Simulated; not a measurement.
# Ge_C-Bi_Si in SiC (F-43m), charge +1

Aim: the structure, spin and electronic states of Ge_C-Bi_Si in SiC (F-43m) with charge +1. The model is a cell of 54 host atoms with 1 C and 1 Si taken out and 1 Ge and 1 Bi put in.

Program: an electronic-structure code. Level of theory: plane-wave PAW DFT, r2SCAN; relaxation and single points of a defect supercell at fixed charge in a uniform background. Results are calculated unless marked as measured.

### Step 1. Starting point

The cell holds 54 atoms: 26 Si, 26 C, 1 Ge and 1 Bi. Its edges and angles: a = 9.242 Å, b = 9.242 Å, c = 9.242 Å, α = 60.0°, β = 60.0°, γ = 60.0°. It derives from SiC (space group F-43m). Nearest the centre at fractional (0.375, 0.375, 0.542): Ge28 at 0.94 Å, Bi29 at 0.94 Å, Si27 at 2.37 Å, Si33 at 2.37 Å, Si45 at 2.37 Å, C12 at 2.37 Å, C24 at 2.37 Å, C30 at 2.37 Å. The cell carries charge +1.

Structure file:

```xyz
54
Lattice="0.0000 6.5349 6.5349 6.5349 0.0000 6.5349 6.5349 6.5349 0.0000" Properties=species:S:1:pos:R:3 pbc="T T T"
Si    0.0000    0.0000    0.0000
C     1.0891    1.0891    1.0891
Si    2.1783    2.1783    0.0000
C     3.2674    3.2674    1.0891
Si    4.3566    4.3566    0.0000
C     5.4457    5.4457    1.0891
Si    2.1783    0.0000    2.1783
C     3.2674    1.0891    3.2674
Si    4.3566    2.1783    2.1783
C     5.4457    3.2674    3.2674
Si    6.5349    4.3566    2.1783
C     7.6240    5.4457    3.2674
Si    4.3566    0.0000    4.3566
C     5.4457    1.0891    5.4457
Si    6.5349    2.1783    4.3566
C     7.6240    3.2674    5.4457
Si    8.7132    4.3566    4.3566
C     9.8023    5.4457    5.4457
Si    0.0000    2.1783    2.1783
C     1.0891    3.2674    3.2674
Si    2.1783    4.3566    2.1783
C     3.2674    5.4457    3.2674
Si    4.3566    6.5349    2.1783
C     5.4457    7.6240    3.2674
Si    2.1783    2.1783    4.3566
C     3.2674    3.2674    5.4457
Si    4.3566    4.3566    4.3566
Ge    5.4457    5.4457    5.4457
Bi    6.5349    6.5349    4.3566
C     7.6240    7.6240    5.4457
Si    4.3566    2.1783    6.5349
C     5.4457    3.2674    7.6240
Si    6.5349    4.3566    6.5349
C     7.6240    5.4457    7.6240
Si    8.7132    6.5349    6.5349
C     9.8023    7.6240    7.6240
Si    0.0000    4.3566    4.3566
C     1.0891    5.4457    5.4457
Si    2.1783    6.5349    4.3566
C     3.2674    7.6240    5.4457
Si    4.3566    8.7132    4.3566
C     5.4457    9.8023    5.4457
Si    2.1783    4.3566    6.5349
C     3.2674    5.4457    7.6240
Si    4.3566    6.5349    6.5349
C     5.4457    7.6240    7.6240
Si    6.5349    8.7132    6.5349
C     7.6240    9.8023    7.6240
Si    4.3566    4.3566    8.7132
C     5.4457    5.4457    9.8023
Si    6.5349    6.5349    8.7132
C     7.6240    7.6240    9.8023
Si    8.7132    8.7132    8.7132
C     9.8023    9.8023    9.8023
```

Screening for the image-charge correction: ε∞ = 7.06, ε0 = 10.43, computed on the host (DFPT, PBEsol, on the r2SCAN cell), and a cell off the functional's own equilibrium shifts the ionic part.

The cell's shortest repeat is 9.2 Å.

### Step 2. Geometry, r2SCAN

Each atom starts 0.05 Å or so off its site in a random direction: a symmetric start keeps its symmetry, and would miss off-centre moves and Jahn–Teller distortions. Forces are taken on a 2×2×2 shifted mesh. The cell holds 1 electron fewer than the neutral one, with a uniform background that keeps it neutral on the whole.

File qp1.relax/input.yaml:

```yaml
crystal:
  lattice:
    - [0.0, 2.17829624, 2.17829624]
    - [2.17829624, 0.0, 2.17829624]
    - [2.17829624, 2.17829624, 0.0]
  atoms:
    - { symbol: Si, position: [0.0, 0.0, 0.0] }
    - { symbol: C, position: [0.25, 0.25, 0.25] }
  supercell: [3, 3, 3]
  defects:
    - { substitution: { at: 27, symbol: Ge } }
    - { substitution: { at: 28, symbol: Bi } }
total_charge: 1
basis:
  ecutwfc: 500
  xc_grid: 2
hamiltonian:
  xc: r2scan
  pseudopotentials: { kind: paw, paw: { folder: soft_1 } }
kpoints:
  mp_grid: { grid: [2, 2, 2], shift: [0.5, 0.5, 0.5] }
scf:
  occupations: { method: fixed }
  max_iter: 80
output:
  forces: true
  charged_corrections:
    epsilon: 7.06
    static_epsilon: 10.43
    defect_position: [0.375, 0.375, 0.541667]
relax:
  f_tol: 0.02
  max_steps: 80
  random_displacement: { amplitude: 0.05, seed: 531 }
checkpoint:
  write: "../qp1.relax.run"
  compress: false
  write_wavefunctions: true
  write_every: 100000
```

Launch:

```
dft run input.yaml --threads 4 --pin off --max-ram 7536MiB --backend cpu --events-out ev --progress --plain --runs-dir out
```

Numbers of over 12 decimals in the logs are rounded to 6 here.

What it wrote:

```text
[... repeated set-up lines and file paths are left out, and long positions are rounded to six places ...]
Engine: dft, aarch64-unknown-linux-gnu
Pseudopotentials: kind: paw
Pseudopotential: Si, paw, valence charge 4, recommended cutoff 500 eV (meta_gga), soft_1/Si.paw
Pseudopotential: C, paw, valence charge 4, recommended cutoff 500 eV (meta_gga), soft_1/C.paw
Pseudopotential: Ge, paw, valence charge 14, recommended cutoff 500 eV (meta_gga), soft_1/Ge.paw
Pseudopotential: Bi, paw, valence charge 15, recommended cutoff 500 eV (meta_gga), soft_1/Bi.paw
Functional definition: r2SCAN
  parameter k0 = 0.174
  parameter k1 = 0.065
  parameter a1 = 4.9479
  exchange = r2scan_x(k0 = k0, k1 = k1, a1 = a1)
  correlation = r2scan_c
Crystal: 54 atoms, lattice volume = 558.142 Å³
Basis set: ecut = 500 eV, 14163 PW (Γ), exchange–correlation on 144×144×144 points (8 copies of the dense FFT grid, shifted against one another)
Bands: 172, of which v1, the nominal top of the filled ones, is band 118 counted from 1 (117 counted from 0)
Symmetry: 1 space group operations
k-points: 4 of 8 (time reversal used)
Non-local potential: Si, projectors of the file, l = 0: 2, l = 1: 2, l = 2: 1
Non-local potential: C, projectors of the file, l = 0: 2, l = 1: 2, l = 2: 1
Non-local potential: Ge, projectors of the file, l = 0: 2, l = 1: 2, l = 2: 3, l = 3: 1
Non-local potential: Bi, projectors of the file, l = 0: 2, l = 1: 2, l = 2: 2, l = 3: 1
PAW form: soft (Blöchl's): semilocal exchange-correlation on the pseudo side does not see the compensation charge
PAW frozen core: Si, regenerated for the run's functional (the file was generated under x = pbe(κ = 0.804, μ = 0.219515), c = pbe(β = 0.066725))
PAW frozen core: C, regenerated for the run's functional (the file was generated under x = pbe(κ = 0.804, μ = 0.219515), c = pbe(β = 0.066725))
PAW frozen core: Ge, regenerated for the run's functional (the file was generated under x = pbe(κ = 0.804, μ = 0.219515), c = pbe(β = 0.066725))
PAW frozen core: Bi, regenerated for the run's functional (the file was generated under x = pbe(κ = 0.804, μ = 0.219515), c = pbe(β = 0.066725))
PAW one-centre angular grid: Si, 302 points (default); XC on 160 Gauss nodes
PAW one-centre angular grid: C, 302 points (default); XC on 219 of its mesh's 2255 points in the sphere
PAW one-centre angular grid: Ge, 590 points (default); XC on 160 Gauss nodes
PAW one-centre angular grid: Bi, 590 points (default); XC on 160 Gauss nodes
Initial density: superposition of atomic densities (chi_scale 0.1, normalization cell, long waves kept (reshape's long-wave potential 0.15 eV rms))
Initial wavefunctions: pseudopotential atomic-orbital guess
Functional: x = r2scan, c = r2scan; τ floored in thin density (d = 2e-4 eV/Å³)
SCF iter   1: F=—  HF=-39906.870221 eV  |F-HF|=—  |Δ(HF+E_count)|=         —  Δρ=1.34e-1  dr2=1.24e2  dr2_τ=1.38e1  ethr=3.10e-3  ⟨swp⟩=7.0  Hψ=2863  notcnv=0  defer=206
preconditioner: auto → Resta (q_TF=auto, 2.364 Å⁻¹)  ε∞=3.8  [insulator: Δε(μ)=3.364 eV  Ē_g=13.965 eV  n_scr=136 (ndim 8)  ℏωp=23.3 eV  f_vac=0.000  ε∞_Penn≈3.8]
SCF iter   2: F=—  HF=-39875.994726 eV  |F-HF|=—  |Δ(HF+E_count)|=    3.09e1  Δρ=5.05e-2  dr2=1.40e1  dr2_τ=1.35e0  ethr=3.10e-3  ⟨swp⟩=4.0  Hψ=1505  notcnv=0  defer=202
SCF iter   3: F=—  HF=-39876.374552 eV  |F-HF|=—  |Δ(HF+E_count)|=   3.80e-1  Δρ=1.87e-2  dr2=1.39e0  dr2_τ=4.68e-2  ethr=3.10e-3  ⟨swp⟩=3.0  Hψ=934  notcnv=0  defer=205
SCF iter   4: F=—  HF=-39876.603169 eV  |F-HF|=—  |Δ(HF+E_count)|=   2.29e-1  Δρ=2.65e-3  dr2=3.26e-2  dr2_τ=1.34e-3  ethr=5.91e-4  ⟨swp⟩=3.0  Hψ=1062  notcnv=0  defer=207
SCF iter   5: F=—  HF=-39876.586381 eV  |F-HF|=—  |Δ(HF+E_count)|=   1.68e-2  Δρ=9.99e-4  dr2=3.56e-3  dr2_τ=1.84e-4  ethr=1.38e-5  ⟨swp⟩=3.5  Hψ=1209  notcnv=0  defer=208
SCF iter   6: F=—  HF=-39876.583950 eV  |F-HF|=—  |Δ(HF+E_count)|=   2.43e-3  Δρ=3.32e-4  dr2=5.52e-4  dr2_τ=2.29e-5  ethr=1.51e-6  ⟨swp⟩=2.5  Hψ=1076  notcnv=0  defer=208
SCF iter   7: F=—  HF=-39876.584081 eV  |F-HF|=—  |Δ(HF+E_count)|=   1.32e-4  Δρ=9.20e-5  dr2=4.36e-5  dr2_τ=2.72e-6  ethr=2.34e-7  ⟨swp⟩=2.0  Hψ=973  notcnv=0  defer=208
SCF iter   8: F=-39876.584094 eV  HF=-39876.584095 eV  |F-HF|=1.69e-6  |Δ(HF+E_count)|=   1.39e-5  Δρ=2.76e-5  dr2=4.48e-6  dr2_τ=5.04e-7  ethr=4.24e-9  ⟨swp⟩=5.8  Hψ=2447  notcnv=0
SCF 1 converged in 8 iterations: F = -39876.584094 eV  dr2 = 4.48e-6
  greatest PAW one-centre occupation: 0.999 electrons in one spin orbital (limit 2), on the Ge atom at site 27 (counted from 0), in its partial waves of l = 2
relax step   1: F+E_penalty+E_count = -39876.58409359 eV  Δ(F+E_penalty+E_count) = +0.000e0 eV  max|allowed force component| = 1.587e1 eV/Å  Δτ_max = 0.0000 Å  (8 SCF iters, dr2 threshold 1.00e-5 eV, accepted)
[... the SCF cycles and remarks between the steps are left out from here to the last step ...]
relax step   2: F+E_penalty+E_count = -39887.65796477 eV  Δ(F+E_penalty+E_count) = -1.107e1 eV  max|allowed force component| = 4.006e0 eV/Å  Δτ_max = 0.1950 Å  (6 SCF iters, dr2 threshold 1.00e-4 eV, accepted)
relax step   3: F+E_penalty+E_count = -39891.35685349 eV  Δ(F+E_penalty+E_count) = -3.699e0 eV  max|allowed force component| = 1.110e0 eV/Å  Δτ_max = 0.2000 Å  (6 SCF iters, dr2 threshold 1.00e-4 eV, accepted)
relax step   4: F+E_penalty+E_count = -39891.42936475 eV  Δ(F+E_penalty+E_count) = -7.251e-2 eV  max|allowed force component| = 4.126e-1 eV/Å  Δτ_max = 0.2000 Å  (6 SCF iters, dr2 threshold 7.84e-5 eV, accepted)
relax step   5: F+E_penalty+E_count = -39891.52180543 eV  Δ(F+E_penalty+E_count) = -9.244e-2 eV  max|allowed force component| = 9.538e-2 eV/Å  Δτ_max = 0.1077 Å  (6 SCF iters, dr2 threshold 1.31e-5 eV, accepted)
relax step   6: F+E_penalty+E_count = -39891.52252960 eV  Δ(F+E_penalty+E_count) = -7.242e-4 eV  max|allowed force component| = 1.836e-2 eV/Å  Δτ_max = 0.0050 Å  (4 SCF iters, dr2 threshold 5.69e-7 eV, accepted)
iter 1 solved again at ethr=1.85e-10 eV; its pass at ethr=3.10e-3 eV (dr2=4.38e-7 eV) is discarded
SCF iter   1: F=—  HF=-39891.522530 eV  |F-HF|=—  |Δ(HF+E_count)|=         —  Δρ=9.35e-6  dr2=4.37e-7  dr2_τ=4.31e-8  ethr=1.85e-10  ⟨swp⟩=1.0  Hψ=1612  notcnv=0  defer=190
SCF iter   2: F=—  HF=-39891.522530 eV  |F-HF|=—  |Δ(HF+E_count)|=   4.27e-8  Δρ=5.25e-6  dr2=1.35e-7  dr2_τ=3.82e-9  ethr=1.85e-10  ⟨swp⟩=2.0  Hψ=951  notcnv=0  defer=190
SCF iter   3: F=-39891.522530 eV  HF=-39891.522530 eV  |F-HF|=9.60e-10  |Δ(HF+E_count)|=   5.58e-8  Δρ=1.49e-6  dr2=1.32e-8  dr2_τ=1.35e-9  ethr=4.24e-11  ⟨swp⟩=4.0  Hψ=1976  notcnv=0
SCF 7 converged in 3 iterations: F = -39891.522530 eV  dr2 = 1.32e-8
relax step   7: F+E_penalty+E_count = -39891.52252972 eV  Δ(F+E_penalty+E_count) = -1.115e-7 eV  max|allowed force component| = 1.839e-2 eV/Å  Δτ_max = 0.0000 Å  (3 SCF iters, accepted)
NSCF: frozen V_eff on 4 k-points
the band table was solved once a step of the walk had ended and its energy, with any forces and stress, was formed, with the checks that follow a solve (3806 applications of the Hamiltonian). They found nothing against the state; [...]
iter 1 solved again at ethr=5.60e-12 eV; its pass at ethr=3.10e-3 eV (dr2=1.32e-8 eV) is discarded
SCF iter   1: F=—  HF=-39891.522530 eV  |F-HF|=—  |Δ(HF+E_count)|=         —  Δρ=1.49e-6  dr2=1.32e-8  dr2_τ=1.35e-9  ethr=5.60e-12  ⟨swp⟩=1.0  Hψ=1912  notcnv=0
SCF iter   2: F=-39891.522530 eV  HF=-39891.522530 eV  |F-HF|=1.62e-9  |Δ(HF+E_count)|=   1.42e-9  Δρ=8.68e-7  dr2=4.27e-9  dr2_τ=1.14e-10  ethr=5.59e-12  ⟨swp⟩=3.0  Hψ=1648  notcnv=0
SCF 8 converged in 2 iterations: F = -39891.522530 eV  dr2 = 4.27e-9
NSCF: frozen V_eff on 4 k-points
the band table was solved once a step of the walk had ended and its energy, with any forces and stress, was formed, with the checks that follow a solve (2514 applications of the Hamiltonian). They found nothing against the state; [...]
SCF converged after 2 iterations
Free energy (F): -39891.522530 eV
Harris-Foulkes:  -39891.522530 eV  (|F-HF|=1.62e-9)
Internal energy: -39891.522530 eV  (E = F + TS)
E sigma→0 (E₀):  -39891.522530 eV
Fermi energy:    10.864013 eV
--- Per-component energies (eV) ---
  E_band       = 580.922107
  E_kinetic    = 3864.653049
  E_local      = -6696.521237  (includes V_loc(G=0)·N_el)
  E_nonlocal   = 1779.812257
  E_hartree    = 2808.187802
  E_xc         = -2851.616419
  E_vxc        = -3282.560116  (∫ρ·V_xc dr)
  E_paw        = -28837.651645  (= ΣΔE_a)
  E_vpaw       = -855.897665  (= ΣTr[D̂ρ^β])
  E_aug_tail   = 0.000519  (compensation charges beyond the density's cutoff)
  E_vtau       = 155.059889  (kinetic-family band-sum trace: ∫τ·v_τ [+ j·A + Jᵃ·Aᵃ] dr)
  E_ewald      = -9955.545075
  E_core_change = -2.841781  (= ΣΔE_core)
  E_smearing   = -0.000000  (= −TS)
  E_closure    = 0.000000  (closes the sum)
  E_deformation_potential = 18.903465  (in the stress; not in F)
  Σ components = -39891.522530   (vs F -39891.522530, Δ=0.00e0)
--- Forces (eV/Å), atoms counted from 1 ---
  atom   1  Si    -0.00213719    -0.00253498     0.01400820
  atom   2  C      0.00495233     0.00456879    -0.00135759
  [... 9 atoms left out ...]
  atom  12  C     -0.00762823    -0.01004583     0.00913597
  [... 9 atoms left out ...]
  atom  22  C      0.00120191     0.00431321    -0.00352385
  [... 1 atom left out ...]
  atom  24  C     -0.00905279    -0.00326936     0.00533353
  [... 2 atoms left out ...]
  atom  27  Si     0.00285951     0.00587504     0.00728079
  atom  28  Ge     0.00305993    -0.00727683    -0.01467763
  atom  29  Bi     0.01327444     0.01168937    -0.01570406
  atom  30  C      0.00231331     0.00234168     0.00716125
  [... 2 atoms left out ...]
  atom  33  Si    -0.00400276     0.00577372    -0.00302993
  [... 7 atoms left out ...]
  atom  41  Si     0.01711766    -0.00557308    -0.01539583
  [... 3 atoms left out ...]
  atom  45  Si    -0.00056948     0.00022350     0.00047863
  [... 9 atoms left out ...]
  max |Σ_I F_I| component: 3.20e-3 eV/Å
--- Charged-cell corrections in eV (Makov–Payne, q = +1.000 e, ε = 10.430) ---
  F (periodic)     = -39891.522530  (uncorrected; the corrections below are reported, never added to it)
  E_corr1          = +0.242156  (monopole, q²α_M/2εL)
  F Makov-Payne    = -39891.280374  (F + E_corr1; no measured alignment; for a localised charge, not one spread in a band: unchecked)
  no potential alignment in this run, which stands beside a crystal: run the host's input off dft write-host-input, and read the two finished runs by dft place-levels (neither reads a slab, a wire or a sheet, whose cell leaves a vacuum)
--- Band table (eV) ---
  k-point 0: bands = ["-13.5279", "-13.1988", "-13.1967", "-13.0419", [... 164 left out ...] "18.6327", "18.7041", "18.9325", "19.1337"]
  k-point 1: bands = ["-13.5279", "-13.1989", "-13.1968", "-13.0419", [... 164 left out ...] "18.7904", "18.8102", "18.8825", "18.9257"]
  [... further k-points left out ...]
--- Relaxed structure (7 steps of the walk, 7 accepted, 0 SCFs on fresh bases) ---
  F+E_penalty+E_count = -39891.52252972 eV   max|allowed force component| = 1.839e-2 eV/Å
  atoms:
    - { symbol: Si, position: [-0.000163, -0.000833, 0.001430] }
    - { symbol: C, position: [0.084307, 0.083632, 0.082662] }
    [... 9 atoms left out ...]
    - { symbol: C, position: [0.050152, 0.427476, 0.761504] }
    [... 9 atoms left out ...]
    - { symbol: C, position: [0.416941, 0.075310, 0.419147] }
    [... 1 atom left out ...]
    - { symbol: C, position: [0.428147, 0.049513, 0.761475] }
    [... 2 atoms left out ...]
    - { symbol: Si, position: [0.317653, 0.316987, 0.323719] }
    - { symbol: Ge, position: [0.432656, 0.431936, 0.369690] }
    - { symbol: Bi, position: [0.328981, 0.328326, 0.681864] }
    - { symbol: C, position: [0.428367, 0.427693, 0.762164] }
    [... 2 atoms left out ...]
    - { symbol: Si, position: [0.317944, 0.708115, 0.323353] }
    [... 7 atoms left out ...]
    - { symbol: Si, position: [0.672998, -0.007071, 0.668306] }
    [... 3 atoms left out ...]
    - { symbol: Si, position: [0.708785, 0.317271, 0.323365] }
    [... 9 atoms left out ...]
```

The job ended after 2.9 min (4 threads of Arm Neoverse V2, shared host; peak memory 3 GiB).

Step by step:

| step | energy less that of the first step (eV) | largest force component (eV/Å) |
| --- | --- | --- |
| 1 | 0.0000 | 15.8710 |
| 2 | -11.0739 | 4.0055 |
| 3 | -14.7728 | 1.1095 |
| 4 | -14.8453 | 0.4126 |
| 5 | -14.9377 | 0.0954 |
| 6 | -14.9384 | 0.0184 |
| 7 | -14.9384 | 0.0184 |

The atoms that moved most (Å, from the sites as typed, ahead of the random displacement, the mean shift of all atoms taken out):

| atom | dx | dy | dz | length |
| --- | --- | --- | --- | --- |
| Ge28 | -0.209 | -0.208 | 0.205 | 0.359 |
| Si27 | -0.171 | -0.171 | -0.209 | 0.319 |
| Si33 | 0.204 | -0.172 | 0.171 | 0.317 |
| Si45 | -0.172 | 0.204 | 0.171 | 0.317 |
| C30 | 0.150 | 0.150 | 0.149 | 0.259 |
| C12 | 0.144 | -0.147 | -0.146 | 0.253 |
| C24 | -0.147 | 0.144 | -0.145 | 0.252 |
| Bi29 | 0.065 | 0.065 | -0.060 | 0.110 |

The largest force component ends at 0.0184 eV/Å, within the tolerance of 0.02 eV/Å. The energy fell by 14.94 eV, counted from the randomly displaced start.

Neighbours of the ideal centre at the end:

| atom | distance (Å) |
| --- | --- |
| Bi29 | 1.058 |
| Ge28 | 1.298 |
| C12 | 2.609 |
| C24 | 2.613 |
| C30 | 2.621 |
| Si33 | 2.656 |
| Si27 | 2.656 |
| Si45 | 2.660 |

(Continued in part 2 of 2.)

[Logs are printed without paths, hosts, clocks, repeated set-up lines and the standing remarks that a program may print on its own settings, such as how far it seeks lower states.]

[Hosts, paths, dates, database ids (printed as entryN), source tags and the programs' standing remarks are cut or masked in the printed files.]

[A defect's name tells the site on which it was built; relaxed atoms can leave that site.]

[For some hosts the program warned that the k-mesh of the response run may be too coarse for force constants and the static dielectric constant; such warnings are not shown here.]
